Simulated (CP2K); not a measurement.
Consider aniline at its PBE geometry (Å).

```xyz
14

N     2.2829   -0.3289    0.2924
C     0.9089   -0.1334    0.1153
C     0.2952    1.0544    0.5544
C    -1.0824    1.2278    0.4268
C    -1.8800    0.2259   -0.1369
C    -1.2737   -0.9580   -0.5701
C     0.1038   -1.1411   -0.4467
H     2.7078   -1.0140   -0.3250
H     2.8357    0.5205    0.3575
H     0.9074    1.8418    0.9978
H    -1.5355    2.1584    0.7705
H    -2.9555    0.3663   -0.2363
H    -1.8790   -1.7498   -1.0124
H     0.5645   -2.0699   -0.7874
```

Method: CP2K XAS_TDP, all-electron GAPW, PBEh(45%), aug-cc-pVDZ, TDA, no relativity.

**Question.** Predict the bright core excitations at the N K edge.

Leading lines: N1 397.97 eV. The leading line of an atom is its first one with 35 % of the strongest within 2.5 eV of its lowest line over the strength cut. 

The first six lines of each atom with a strength over 0.0015:

| atom | energy (eV) | states | strength, one atom |
| --- | --- | --- | --- |
| N1 (bonded to C and 2 H) | 397.97 | 1 | 0.0082 |
|  | 398.50 | 1 | 0.0101 |
|  | 398.69 | 1 | 0.0185 |
|  | 399.12 | 1 | 0.0060 |
|  | 400.32 | 1 | 0.0040 |
|  | 400.40 | 1 | 0.0086 |

Lines are vertical, at one geometry, with no vibrational structure. Without a correction of the core level, line positions, and the gaps between valence and Rydberg lines, follow the share of exact exchange. At this level such K lines come out 3 to 6 eV under measured ones. These values hold no scalar relativity, about 0.2 eV for N 1s. Rydberg lines, and the discretised continuum above threshold, depend on the basis and the box.

Run time: 74 s on 4 threads of Arm Neoverse V1, shared host (CP2K, core-level spectrum, PBEh(45%), all-electron, C6H7N, 14 atoms, basis aug-cc-pVDZ).

[Banner, clock and machine lines of the logs are left out without a mark of their own.]

[Logs are printed without paths, hosts, clocks, repeated set-up lines and the standing remarks that a program may print on its own settings, such as how far it seeks lower states.]

[Hosts, paths, dates, database ids (printed as entryN), source tags and the programs' standing remarks are cut or masked in the printed files.]
